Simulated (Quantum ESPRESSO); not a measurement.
Entries from a set of simulations; values are calculated unless marked as measured.

## SiPb (Pm-3m): from the cell to the phonon bands

It takes space group Pm-3m (No. 221, cubic). The conventional cell has a = 3.549 Å, b = 3.549 Å, c = 3.549 Å, α = 90.00°, β = 90.00°, γ = 90.00°. Nearest to Pb lie 8 Si at 3.07 Å. Si has 8 Pb at 3.07 Å nearest. Farther neighbours are not listed.

| Item | Value |
| --- | --- |
| method | DFT LDA, scalar-relativistic, plane waves, PseudoDojo norm-conserving pseudopotentials |
| program | Quantum ESPRESSO 7.5 |
| settings of one run | cutoff 56 Ry, 10×10×10 k-mesh, Marzari-Vanderbilt occupations, smearing width 0.02 Ry, response threshold 1.00e-18, 2×2×2 q-mesh |
| notes | The structure was built from a prototype and need not be the compound’s stable phase. The most unstable solved mode lies at q = (0, -0.5, -0.5), on the zone boundary, so the distortion that it points to doubles the cell. These are harmonic frequencies at zero temperature: anharmonic shifts and linewidths and thermal expansion are left out. Spin-orbit coupling is left out, which can matter for the heavy elements here. In a metal the frequencies hang on the k mesh and the smearing, most of all near Kohn anomalies. The q mesh stands for a supercell only 7.1 Å across, so branches between the solved wavevectors are rough. |
| space group after relaxation | Pm-3m |
| volume per atom | 22.3 Å³ |
| highest optical zone-centre mode (no LO-TO term) | 154.2 cm⁻¹ |
| q mesh | 2×2×2 |
| lowest mode on the q mesh (acoustic ones at the zone centre apart) | -51.5 cm⁻¹ |
| imaginary modes on the q mesh | yes |

SiPb (Pm-3m) is unstable: a mode solved on the 2×2×2 mesh is imaginary, 52i cm⁻¹; its spectrum reaches 154 cm⁻¹. At the LDA level the optical modes of SiPb (Pm-3m) at the zone centre lie at 154 cm⁻¹.

Wall times in the study that this comes from, which may hold more runs than are used here (LDA, SiPb, 2 atoms), on shared hosts:

| program | run | k-mesh | cutoff | q-mesh | hardware | runs | wall time |
| --- | --- | --- | --- | --- | --- | --- | --- |
| Quantum ESPRESSO's pw.x | SCF | 6×6×6 | 56 Ry | – | 4 MPI ranks of Intel Xeon Platinum 8488C (Sapphire Rapids) | 1 | 2.4 s |
| Quantum ESPRESSO's pw.x | cell relaxation | 10×10×10 | 67 Ry | – | 4 MPI ranks of Intel Xeon Platinum 8488C (Sapphire Rapids) | 1 | 25 s |
| Quantum ESPRESSO's pw.x | SCF | 10×10×10 | 56 Ry | – | 4 MPI ranks of Intel Xeon Platinum 8488C (Sapphire Rapids) | 1 | 5.1 s |
| Quantum ESPRESSO's ph.x | phonons by linear response | 10×10×10 | 56 Ry | 2×2×2 | 4 MPI ranks of Intel Xeon Platinum 8488C (Sapphire Rapids) | 1 | 5 min |
| Quantum ESPRESSO's q2r.x | real-space force constants | 10×10×10 | 56 Ry | 2×2×2 | 1 thread of Intel Xeon Platinum 8488C (Sapphire Rapids) | 1 | 0.76 s |
| Quantum ESPRESSO's matdyn.x | phonon dispersion | 10×10×10 | 56 Ry | 2×2×2 | 1 thread of Intel Xeon Platinum 8488C (Sapphire Rapids) | 2 | 0.7 to 0.83 s each |
| Quantum ESPRESSO's matdyn.x | phonon density of states | 10×10×10 | 56 Ry | 2×2×2 | 1 thread of Intel Xeon Platinum 8488C (Sapphire Rapids) | 1 | 4.1 s |
| Quantum ESPRESSO's dynmat.x | zone-centre modes, IR and Raman | 10×10×10 | 56 Ry | – | 1 thread of Intel Xeon Platinum 8488C (Sapphire Rapids) | 2 | 0.73 to 0.82 s each |
| Quantum ESPRESSO's dynmat.x | zone-centre modes, IR and Raman (altered settings) | 10×10×10 | 56 Ry | – | 1 thread of Intel Xeon Platinum 8488C (Sapphire Rapids) | 1 | 0.72 s |

Each time is that of one step. Some steps read the files of earlier runs, which need not all be listed here.

[Hosts, paths, dates, database ids (printed as entryN), source tags and the programs' standing remarks are cut or masked in the printed files.]
